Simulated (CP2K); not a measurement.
# Core excitations of ethylene carbonate, part 2 of 2

Aim: the absorption lines of gas-phase ethylene carbonate (C K edge), atom by atom, and how they depend on functional, basis and the core-level correction.

CP2K 2026.2; core excitations of ethylene carbonate by linear-response TDDFT with core-valence separation.

So far. Step 2 (Geometry): The optimisation converged. Bond lengths (Å): O1–C2 1.205, C2–O3 1.383, C2–O6 1.377, O3–C4 1.449, C4–C5 1.531, C5–O6 1.450, C–H 1.095 to 1.099. Step 4 (GW2X correction, C K edge): Against PBEh(45%) in aug-cc-pVDZ, the leading lines move by +6.73 eV (C2, to 291.89) and +6.43 eV (C4, to 291.43).

### 5. Another basis, C K edge

Level of this step: core excitations by linear-response TDDFT with core-valence separation, all-electron GAPW, PBEh(45%) (CP2K).

Changed: basis from aug-cc-pVDZ to aug-pc-1.

Input file run.inp:

```
&GLOBAL
  PROJECT mol
  RUN_TYPE ENERGY
  PRINT_LEVEL LOW
&END GLOBAL
&FORCE_EVAL
  &DFT
    BASIS_SET_FILE_NAME EMSL_BASIS_SETS
    POTENTIAL_FILE_NAME POTENTIAL
    AUTO_BASIS RI_XAS MEDIUM
    CHARGE 0
    &MGRID
      CUTOFF 300
      REL_CUTOFF 50
      NGRIDS 5
    &END MGRID
    &QS
      METHOD GAPW
    &END QS
    &POISSON
      PERIODIC NONE
      PSOLVER WAVELET
    &END POISSON
    &SCF
      SCF_GUESS ATOMIC
      EPS_SCF 1.0E-07
      MAX_SCF 60
    &END SCF
    &XC
      &XC_FUNCTIONAL
        &HYB_GGA_XC_PBEH
          _BETA 0.45
        &END HYB_GGA_XC_PBEH
      &END XC_FUNCTIONAL
      &HF
        FRACTION 0.45
        &MEMORY
          MAX_MEMORY 3600
        &END MEMORY
      &END HF
    &END XC
    &XAS_TDP
      &DONOR_STATES
        DEFINE_EXCITED BY_INDEX
        ATOM_LIST 2 4
        STATE_TYPES 1s 1s
        N_SEARCH 6
        LOCALIZE
      &END DONOR_STATES
      TAMM_DANCOFF T
      N_EXCITED 30
      GRID C 150 200
      &KERNEL
        RI_REGION 3
        &XC_FUNCTIONAL
          &HYB_GGA_XC_PBEH
            _BETA 0.45
          &END HYB_GGA_XC_PBEH
        &END XC_FUNCTIONAL
        &EXACT_EXCHANGE
          FRACTION 0.45
        &END EXACT_EXCHANGE
      &END KERNEL
    &END XAS_TDP
    &LOCALIZE
    &END LOCALIZE
  &END DFT
  &SUBSYS
    &CELL
      ABC 13 13 13
      PERIODIC NONE
    &END CELL
    &TOPOLOGY
      &CENTER_COORDINATES
      &END CENTER_COORDINATES
    &END TOPOLOGY
    &COORD
      O     2.715431   -0.130982   -0.152685
      C     1.514662   -0.075435   -0.074841
      O     0.694822   -1.095865    0.372523
      C    -0.683194   -0.728385    0.117197
      C    -0.616391    0.791537   -0.049591
      O     0.765278    1.025624   -0.422717
      H    -1.291391   -1.051315    0.969095
      H    -1.018563   -1.242031   -0.795205
      H    -1.260581    1.173713   -0.848409
      H    -0.820074    1.333140    0.884632
    &END COORD
    &KIND O
      BASIS_SET aug-pc-1
      POTENTIAL ALL
    &END KIND
    &KIND C
      BASIS_SET aug-pc-1
      POTENTIAL ALL
    &END KIND
    &KIND H
      BASIS_SET aug-pc-1
      POTENTIAL ALL
    &END KIND
  &END SUBSYS
&END FORCE_EVAL
```

Started as:

```console
$ OMP_NUM_THREADS=2 cp2k.psmp -i run.inp -o run.out
```

Numbers of over 12 decimals in the logs are rounded to 6 here.

The program printed:

```text
 [... SCF ...]
 Total energy:                                              -341.992540
 [...]
  # Start of calculations for donor state of type 1s for atom   2 of kind C
    The following localized MO(s) have been associated with the donor state(s)
    based on the overlap with the components of a minimal STO basis:
                                             Spin   MO index     overlap(sum)
                                                1          4          1.00057
[...]
Mulliken population analysis retricted to the associated MO(s) yields:
                                                  Spin  MO index     charge
                                                     1         5      0.996
    Calculations done:
    First singlet XAS excitation energy (eV):                284.766541
  !===========================================================================!
  !     End of TDDFPT driven X-rays absorption spectroscopy calculations      !
  !===========================================================================!
 ENERGY| Total FORCE_EVAL ( QS ) energy [hartree]           -341.992540
```

It took 58 s on 2 threads of Arm Neoverse V2, shared host; peak memory 1.8 GiB; 1.7 min of CPU time.

Against PBEh(45%) in aug-cc-pVDZ, the leading lines move by -0.17 eV (C2, to 284.99) and -0.23 eV (C4, to 284.77); the strength of C2's goes from 0.0833 to 0.0877.

```csv
atom,energy (eV),states,"strength, one atom"
C2 (bonded to 3 O),284.99,1,0.0877
,288.77,1,0.0019
,290.77,1,0.0229
,290.82,1,0.0307
"C4 (bonded to C, O and 2 H), 2 alike",284.77,1,0.0441
,285.60,1,0.0094
,286.06,1,0.0273
,286.79,1,0.0059
```

### 6. Scalar relativity, C K edge

Changed: relativity from none to ZORA.

Input file run.inp:

```
&GLOBAL
  PROJECT mol
  RUN_TYPE ENERGY
  PRINT_LEVEL LOW
&END GLOBAL
&FORCE_EVAL
  &DFT
    BASIS_SET_FILE_NAME EMSL_BASIS_SETS
    POTENTIAL_FILE_NAME POTENTIAL
    AUTO_BASIS RI_XAS MEDIUM
    CHARGE 0
    &MGRID
      CUTOFF 300
      REL_CUTOFF 50
      NGRIDS 5
    &END MGRID
    &QS
      METHOD GAPW
    &END QS
    &POISSON
      PERIODIC NONE
      PSOLVER WAVELET
    &END POISSON
    &SCF
      SCF_GUESS ATOMIC
      EPS_SCF 1.0E-07
      MAX_SCF 60
    &END SCF
    &RELATIVISTIC
      METHOD ZORA
      ZORA_TYPE MP
      TRANSFORMATION ATOM
    &END RELATIVISTIC
    &XC
      &XC_FUNCTIONAL
        &HYB_GGA_XC_PBEH
          _BETA 0.45
        &END HYB_GGA_XC_PBEH
      &END XC_FUNCTIONAL
      &HF
        FRACTION 0.45
        &MEMORY
          MAX_MEMORY 3600
        &END MEMORY
      &END HF
    &END XC
    &XAS_TDP
      &DONOR_STATES
        DEFINE_EXCITED BY_INDEX
        ATOM_LIST 2 4
        STATE_TYPES 1s 1s
        N_SEARCH 6
        LOCALIZE
      &END DONOR_STATES
      TAMM_DANCOFF T
      N_EXCITED 30
      GRID C 150 200
      &KERNEL
        RI_REGION 3
        &XC_FUNCTIONAL
          &HYB_GGA_XC_PBEH
            _BETA 0.45
          &END HYB_GGA_XC_PBEH
        &END XC_FUNCTIONAL
        &EXACT_EXCHANGE
          FRACTION 0.45
        &END EXACT_EXCHANGE
      &END KERNEL
    &END XAS_TDP
    &LOCALIZE
    &END LOCALIZE
  &END DFT
  &SUBSYS
    &CELL
      ABC 13 13 13
      PERIODIC NONE
    &END CELL
    &TOPOLOGY
      &CENTER_COORDINATES
      &END CENTER_COORDINATES
    &END TOPOLOGY
    &COORD
      O     2.715431   -0.130982   -0.152685
      C     1.514662   -0.075435   -0.074841
      O     0.694822   -1.095865    0.372523
      C    -0.683194   -0.728385    0.117197
      C    -0.616391    0.791537   -0.049591
      O     0.765278    1.025624   -0.422717
      H    -1.291391   -1.051315    0.969095
      H    -1.018563   -1.242031   -0.795205
      H    -1.260581    1.173713   -0.848409
      H    -0.820074    1.333140    0.884632
    &END COORD
    &KIND O
      BASIS_SET aug-cc-pVDZ
      POTENTIAL ALL
    &END KIND
    &KIND C
      BASIS_SET aug-cc-pVDZ
      POTENTIAL ALL
    &END KIND
    &KIND H
      BASIS_SET aug-cc-pVDZ
      POTENTIAL ALL
    &END KIND
  &END SUBSYS
&END FORCE_EVAL
```

The program printed:

```text
 [... SCF ...]
 Total energy:                                              -342.364570
 [...]
  # Start of calculations for donor state of type 1s for atom   2 of kind C
    The following localized MO(s) have been associated with the donor state(s)
    based on the overlap with the components of a minimal STO basis:
                                             Spin   MO index     overlap(sum)
                                                1          4          1.00476
[...]
Mulliken population analysis retricted to the associated MO(s) yields:
                                                  Spin  MO index     charge
                                                     1         5      0.989
    Calculations done:
    First singlet XAS excitation energy (eV):                285.302058
  !===========================================================================!
  !     End of TDDFPT driven X-rays absorption spectroscopy calculations      !
  !===========================================================================!
 ENERGY| Total FORCE_EVAL ( QS ) energy [hartree]           -342.364570
```

Wall time 56 s (2 threads); peak memory 1.8 GiB.

Against PBEh(45%) in aug-cc-pVDZ, the leading lines move by +0.28 eV (C2, to 285.44) and +0.30 eV (C4, to 285.30).

### 7. Another input, C K edge

In this try the input is made faulty on purpose, to show what that does.

Input file run.inp:

```
&GLOBAL
  PROJECT mol
  RUN_TYPE ENERGY
  PRINT_LEVEL LOW
&END GLOBAL
&FORCE_EVAL
  &DFT
    BASIS_SET_FILE_NAME EMSL_BASIS_SETS
    POTENTIAL_FILE_NAME POTENTIAL
    AUTO_BASIS RI_XAS MEDIUM
    CHARGE 0
    &MGRID
      CUTOFF 300
      REL_CUTOFF 50
      NGRIDS 5
    &END MGRID
    &QS
      METHOD GAPW
    &END QS
    &POISSON
      PERIODIC NONE
      PSOLVER WAVELET
    &END POISSON
    &SCF
      SCF_GUESS RESTART
      EPS_SCF 1.0E-07
      MAX_SCF 60
    &END SCF
    &XC
      &XC_FUNCTIONAL
        &HYB_GGA_XC_PBEH
          _BETA 0.45
        &END HYB_GGA_XC_PBEH
      &END XC_FUNCTIONAL
      &HF
        FRACTION 0.45
        &MEMORY
          MAX_MEMORY 3600
        &END MEMORY
      &END HF
    &END XC
    &XAS_TDP
      &DONOR_STATES
        DEFINE_EXCITED BY_INDEX
        ATOM_LIST 2 4
        STATE_TYPES 1s 1s
        N_SEARCH 6
        LOCALIZE
      &END DONOR_STATES
      TAMM_DANCOFF T
      N_EXCITED 30
      GRID C 150 200
      &KERNEL
        RI_REGION 3
        &XC_FUNCTIONAL
          &HYB_GGA_XC_PBEH
            _BETA 0.45
          &END HYB_GGA_XC_PBEH
        &END XC_FUNCTIONAL
      &END KERNEL
    &END XAS_TDP
    &LOCALIZE
    &END LOCALIZE
  &END DFT
  &SUBSYS
    &CELL
      ABC 13 13 13
      PERIODIC NONE
    &END CELL
    &TOPOLOGY
      &CENTER_COORDINATES
      &END CENTER_COORDINATES
    &END TOPOLOGY
    &COORD
      O     2.715431   -0.130982   -0.152685
      C     1.514662   -0.075435   -0.074841
      O     0.694822   -1.095865    0.372523
      C    -0.683194   -0.728385    0.117197
      C    -0.616391    0.791537   -0.049591
      O     0.765278    1.025624   -0.422717
      H    -1.291391   -1.051315    0.969095
      H    -1.018563   -1.242031   -0.795205
      H    -1.260581    1.173713   -0.848409
      H    -0.820074    1.333140    0.884632
    &END COORD
    &KIND O
      BASIS_SET aug-cc-pVDZ
      POTENTIAL ALL
    &END KIND
    &KIND C
      BASIS_SET aug-cc-pVDZ
      POTENTIAL ALL
    &END KIND
    &KIND H
      BASIS_SET aug-cc-pVDZ
      POTENTIAL ALL
    &END KIND
  &END SUBSYS
&END FORCE_EVAL
```

The program printed:

```text
 [... SCF ...]
 Total energy:                                              -342.090256
 [...]
  # Start of calculations for donor state of type 1s for atom   2 of kind C
    The following localized MO(s) have been associated with the donor state(s)
    based on the overlap with the components of a minimal STO basis:
                                             Spin   MO index     overlap(sum)
                                                1          4          1.00427
[...]
Mulliken population analysis retricted to the associated MO(s) yields:
                                                  Spin  MO index     charge
                                                     1         5      0.994
    Calculations done:
    First singlet XAS excitation energy (eV):                288.451442
  !===========================================================================!
  !     End of TDDFPT driven X-rays absorption spectroscopy calculations      !
  !===========================================================================!
 ENERGY| Total FORCE_EVAL ( QS ) energy [hartree]           -342.090256
```

The job ended after 19 s (2 threads; peak memory 1.7 GiB; 33 s of CPU time).

The input has a fault: exact exchange is left out of the kernel though the ground state has it. Against PBEh(45%) in aug-cc-pVDZ, the leading line moves by +8.12 eV, to 293.28 eV; the strength of C2's goes from 0.0833 to 0.0290, so the two may not be the same state. For C4 the rule picks another line of the list in the two runs, so no shift is given. The next line of C2 over the strength cut lies 0.14 eV higher, against 3.79.

Exact exchange in the kernel carries most of the electron–hole attraction. Without it the lines fall back towards bare orbital-energy differences, higher up and mixed.

```csv
atom,energy (eV),states,"strength, one atom"
C2 (bonded to 3 O),293.28,1,0.0290
,293.42,1,0.0041
,293.68,1,0.0092
,294.40,1,0.0023
"C4 (bonded to C, O and 2 H), 2 alike",291.51,1,0.0016
,291.76,1,0.0029
,291.91,1,0.0025
,292.41,1,0.0051
```

### 8. The C K edge level by level

```csv
level,exact exchange (%),C2 (eV),C4 (eV)
PBEh(45%),45,285.16,285.00
PBEh(45%) + GW2X,45,291.89,291.43
```

Leading lines.

### 9. What came out

* C 1s ionisation energy, PBEh(45%) + GW2X: C2 297.91 and C4 294.85 eV
* C K edge, leading lines, PBEh(45%) + GW2X: C2 291.89 eV and C4 291.43 eV

ZORA raises the C K line by 0.28 eV in this basis. At PBEh(45%) + GW2X the leading lines run from C4 (bonded to C, O and 2 H) to C2 (bonded to 3 O) over 0.46 eV. Not shown: BHandHLYP + GW2X at the C K edge and BHandHLYP at the C K edge, which gave a spurious low root or one that runs against the share of exact exchange. Lines are vertical, at one geometry, with no vibrational structure. GW2X ionisation energies and lines can be off by 1 to 2 eV either way, and a good line position may hide errors that cancel. These values hold no scalar relativity, about 0.1 eV for C 1s. Rydberg lines, and the discretised continuum above threshold, depend on the basis and the box.

[Banner, clock and machine lines of the logs are left out without a mark of their own.]

[Logs are printed without paths, hosts, clocks, repeated set-up lines and the standing remarks that a program may print on its own settings, such as how far it seeks lower states.]

[Hosts, paths, dates, database ids (printed as entryN), source tags and the programs' standing remarks are cut or masked in the printed files.]
